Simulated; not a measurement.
## 1T-SnO2 3 layers, AA: gap against applied field, fitted and tested on a withheld row

System: 1T-SnO2 3 layers, AA, 6 O and 3 Sn in the cell. Cell as run: a = 3.214, b = 3.214, c = 29.130 Å, angles 90.0, 90.0, 120.0°, 9 atoms. From the study “3-layer 1T-SnO2 (AA) in a perpendicular field”.

Method: plane-wave DFT, PBE-D4, built-in PAW; response to a field along the normal, atoms held. The program's warnings: xc potential rough in thin density. Semilocal functionals give gaps that are too small, and excitons are not included. The field series itself is without spin-orbit coupling.

The smaller of the gaps on the path and on the k-mesh, counted as 0 under 0.03 eV.

The table, with one value held back:

```csv
applied field (V/Å),gap (eV)
-0.25,1.7618
-0.03,2.1408
0,2.1475
0.03,2.1408
0.15,?
0.25,1.7618
```

**Question.** What gap should the row at applied field = 0.15 V/Å hold? Fit a suitable law to the other rows.

**Law.** A field shifts band edges to first order where they sit on different layers and to second order through mixing, so the gap is fitted as a parabola in the field. In symbols, E_g = c0 + c1 F + c2 F², with gap in eV.

**Fit.** Least squares on 5 rows gives c0 = 2.14673, c1 = 0 and c2 = -6.15901.

```csv
applied field (V/Å),computed,fit,computed − fit
-0.25,1.7618,1.76179,0.00001
-0.03,2.1408,2.14119,-0.00039
0,2.1475,2.14673,0.00077
0.03,2.1408,2.14119,-0.00039
0.25,1.7618,1.76179,0.00001
```

The linear term is 0 eV per V/Å and the quadratic one -6.16 eV per (V/Å)².

**Prediction.** At applied field = 0.15 V/Å the law predicts 2.00815 eV. The computed value is 1.9856 eV, 0.02255 below the prediction (1.1 % of it). The row lies between fitted rows, so this is an interpolation. The miss is 53 times the rms residual of the fit, 0.00042.

So the prediction fails: the law follows the fitted rows but not this one.

Measured cost of this study's runs, whether or not they are used above (PBE-D4, SnO2, 9 atoms, k-mesh 18×18×1, cutoff 420 eV), all on 4 threads of AMD EPYC 9R14 (Zen 4), shared host:

| run | runs | wall time |
| --- | --- | --- |
| SCF, bands and DOS | 2 | 29 to 31 s each |
| SCF and bands | 4 | 14 s each |

[Logs are printed without paths, hosts, clocks, repeated set-up lines and the standing remarks that a program may print on its own settings, such as how far it seeks lower states.]

[Hosts, paths, dates, database ids (printed as entryN), source tags and the programs' standing remarks are cut or masked in the printed files.]

[Maps of the electrostatic potential energy from the program leave out the sawtooth potential of an applied field or a dipole correction, so their vacuum need not be flat; planar profiles and work functions include it.]
